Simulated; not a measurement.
# Lattice dynamics of LiBr (model cell, started as zinc blende), part 3 of 3

Wanted: phonon frequencies of LiBr (model cell, started as zinc blende) and what follows from them.

DFT PBEsol, scalar-relativistic, plane waves, PAW.

So far. Step 3 (Tight relaxation): The forces vanish by symmetry and the pressure is 0.000 GPa, within the tolerances set. The cell now holds 24.48 Å³/atom. Step 4 (Zone-centre response): Before it was imposed, the acoustic sum rule was missed by 1.1e-4 eV/Å² and the charge sum rule by 9.8e-6 e. Small misses are needed for a sound result but don't prove that mesh and cutoff are converged. The lowest optical mode is real, 291 cm⁻¹. The relaxed cell has a = 5.807 Å (conventional setting).

The structure was built from a prototype and need not be the compound's stable phase.

## 5. Phonons on a q mesh (continued)

The partial phonon density of states has structure finer than the step of the table below, so its rows give means over 10 cm⁻¹, whole bins alone (the curve runs from -10 to 398 cm⁻¹). Peaks (cm⁻¹: height): Br 59.3: 0.0510, 105.5: 0.0607, 290.3: 0.0114; Li 290.3: 0.148, 346.7: 0.0399.

Phonopy on the run's constants, 17x17x17 mesh, Gaussian sigma 2.9 cm-1. Interpolated from a 4×4×4 q mesh. Partial phonon density of states against wavenumber; means over each step; values in 1/cm⁻¹/cell:

```csv
wavenumber (cm⁻¹),Br,Li
0,1.9e-4,1.6e-5
10,0.00157,1.4e-4
20,0.00536,4.6e-4
30,0.0127,0.00105
40,0.0317,0.00252
50,0.0456,0.00348
60,0.0473,0.00339
70,0.0349,0.00225
80,0.0227,0.00130
90,0.0128,4.3e-4
100,0.0391,5.0e-4
110,0.0297,2.0e-4
120,6.7e-4,3.2e-6
130,0,0
140,0,0
150,0,0
160,0,0
170,0,0
180,0,0
190,0,0
200,0,0
210,0,0
220,0,0
230,0,0
240,0,0
250,0,0
260,0,0
270,4.0e-7,1.2e-5
280,0.00185,0.0237
290,0.00963,0.126
300,0.00231,0.0356
310,2.7e-5,4.7e-4
320,0,0
330,5.5e-7,4.0e-4
340,1.1e-4,0.0189
350,4.2e-4,0.0369
360,6.2e-4,0.0255
370,6.3e-4,0.0147
380,1.1e-4,0.00167
390,1.0e-7,2.5e-6
```

Second derivatives of the energy by pair, one row for each kind of neighbour of each atom listed. Each entry sums the pair over the periodic images of the supercell that the q mesh stands for, and in a polar crystal it holds the long-range dipole part too. Force constants by pair, by row:

```csv
atom,neighbour,distance (Å),third of the trace (eV/Å²),along the pair's line (eV/Å²)
Li1,itself,0,2.382,–
Li1,Br,2.514,-0.5821,-1.406
Li1,Li,4.106,-0.0026,-0.1821
Li1,Br,4.815,-0.0058,0.0727
Li1,Li,5.807,-0.0011,-0.0388
Li1,Br,6.328,0.0179,0.0722
Li1,Li,7.112,-0.0096,-0.0381
Br2,itself,0,2.87,–
Br2,Li,2.514,-0.5821,-1.406
Br2,Br,4.106,-0.0474,-0.2482
Br2,Li,4.815,-0.0058,0.0727
Br2,Br,5.807,-1.00e-4,-0.0371
Br2,Li,6.328,0.0179,0.0722
Br2,Br,7.112,-0.0059,-0.0316
```

Harmonic thermodynamic functions per atom, from the density of states. Interpolated from a 4×4×4 q mesh. Thermodynamic functions, by row:

```csv
T (K),F_vib (meV/atom),S (J/mol-atom/K),C_V (J/mol-atom/K)
0,35.33,0,0
50,33.97,6.998,9.193
100,28.18,15.03,14.38
200,5.93,27.23,20.53
300,-27.09,36.04,22.72
400,-68.04,42.72,23.63
500,-115.2,48.05,24.09
600,-167.3,52.46,24.34
700,-223.7,56.23,24.5
800,-283.7,59.5,24.6
900,-346.9,62.41,24.67
1000,-413,65.01,24.72
```

Harmonic mean-square displacement, third of the trace. Interpolated from a 4×4×4 q mesh. Mean square displacements, by row:

```csv
T (K),Li1 U_eq (Å²),Br2 U_eq (Å²)
0,0.01001,0.00349
100,0.01727,0.01148
300,0.04,0.03312
600,0.07722,0.066
```

Symmetry leaves 8 wavevectors to solve. The lowest mode among them, the acoustic zeros apart, lies at q = (0, 0, 0.25) and is real, 29.1 cm⁻¹.

## 6. Another isotope, element Br, natural mass 79.904 amu

An isotope changes the mass and not the force constants, so no new electronic calculation is needed; the shifts show which modes move this element.

The same force constants with the mass of Br changed from 79.904 to 80.916 u (phonopy, no LO-TO term). Both lists are sorted by frequency; levels can cross, so a row need not hold one and the same mode. Modes under 3 cm⁻¹ are left out. Isotope shifts, by row:

```csv
q,rank,natural mass (cm⁻¹),changed mass (cm⁻¹)
0 0 0,4,291.4,291.3
0 0 0,5,291.4,291.3
0 0 0,6,291.4,291.3
0 0 0.25,1,29.12,28.95
0 0 0.25,2,29.12,28.95
0 0 0.25,3,77.59,77.13
0 0 0.25,4,290.3,290.2
0 0 0.25,5,290.3,290.2
0 0 0.25,6,366,365.9
0 0 -0.5,1,39.75,39.52
0 0 -0.5,2,39.75,39.52
0 0 -0.5,3,112.1,111.4
0 0 -0.5,4,289.9,289.8
0 0 -0.5,5,289.9,289.8
0 0 -0.5,6,353.4,353.4
0 0.25 0.25,1,44.39,44.13
0 0.25 0.25,2,44.39,44.13
0 0.25 0.25,3,77.33,76.86
0 0.25 0.25,4,288,287.9
0 0.25 0.25,5,288,287.9
0 0.25 0.25,6,372.7,372.6
```

A mode of this element alone would shift by -0.63 %. The highest zone-centre frequency without the field goes from 291.4 to 291.3 cm⁻¹ (-0.0 %). The product of the frequency ratios over all optical modes at Γ is 0.999; the product rule, (m/m′)^(3k/2) (M′/M)^(3/2) with k = 1 such atoms and M the mass of the cell, gives 0.999.

## 7. Isotope substitution, element Li, natural mass 6.94 amu

The same for Li, from 6.94 to 6.02 u.

A mode of this element alone would shift by +7.41 %. The highest zone-centre frequency without the field goes from 291.4 to 311.3 cm⁻¹ (+6.8 %). The product of the frequency ratios over all optical modes at Γ is 1.220; the product rule, (m/m′)^(3k/2) (M′/M)^(3/2) with k = 1 such atoms and M the mass of the cell, gives 1.220.

## 8. Summary of results

* space group after relaxation (within 0.01 Å): F-43m
* volume per atom: 24.5 Å³
* gap on the k-mesh: 4.86 eV
* highest optical mode at the zone centre (no LO-TO term): 291 cm⁻¹
* top of the zone-centre spectrum with the field: 377 cm⁻¹
* lowest optical zone-centre mode: 291 cm⁻¹
* mean high-frequency dielectric constant: 2.84
* mean static dielectric constant: 4.76
* largest Born charge (third of the trace): 1.02 e
* lowest mode on the q mesh (acoustic modes at Γ apart): 29.1 cm⁻¹
* highest frequency on the path or at a solved wavevector: 377 cm⁻¹
* zero-point energy per atom: 35.3 meV
* heat capacity at 300 K: 22.7 J/(mol atoms K)
* vibrational entropy at 300 K: 36.0 J/(mol atoms K)
* Debye temperature (second moment): 422 K
* imaginary modes on the 4×4×4 q mesh: none

In words: The structure is a minimum as far as tested: no mode is imaginary at the 8 irreducible wavevectors of the 4×4×4 mesh, and the softest away from the acoustic zeros lies at 29 cm⁻¹. Without the field, the optical modes at Γ form one degenerate level at 291 cm⁻¹. The highest mode in this list at Γ, 291.4 cm⁻¹, is mostly motion of Li (92 % of the kinetic energy). With the macroscopic field of the longitudinal modes the top of the zone-centre spectrum lies at 377 cm⁻¹, against 291 cm⁻¹ without it. Lattice motion raises the mean dielectric constant from 2.841 to 4.759. The strongest infrared line is at 291 cm⁻¹. Averaged over orientations, the strongest Raman line at 532 nm and 300 K is at 291 cm⁻¹, among the modes without the field; their longitudinal partners can be Raman active too. On the path and the mesh, the widest gap between branches runs from 112 to 285 cm⁻¹. The program warns that the interpolation holds no quadrupole term, so branches close to Γ can be off in this crystal. The starting cell was built on a prototype and not taken from a measurement, so the phase need not exist. These are harmonic frequencies at zero temperature: anharmonic shifts, linewidths and thermal expansion are left out.

Measured cost: 38 s on 4 threads of Arm Neoverse V2, shared host (DFPT phonons, PBEsol, LiBr, 2 atoms, k-mesh 8×8×8, cutoff 420 eV, q-mesh 4×4×4).

[Logs are printed without paths, hosts, clocks, repeated set-up lines and the standing remarks that a program may print on its own settings, such as how far it seeks lower states.]

[Hosts, paths, dates, database ids (printed as entryN), source tags and the programs' standing remarks are cut or masked in the printed files.]
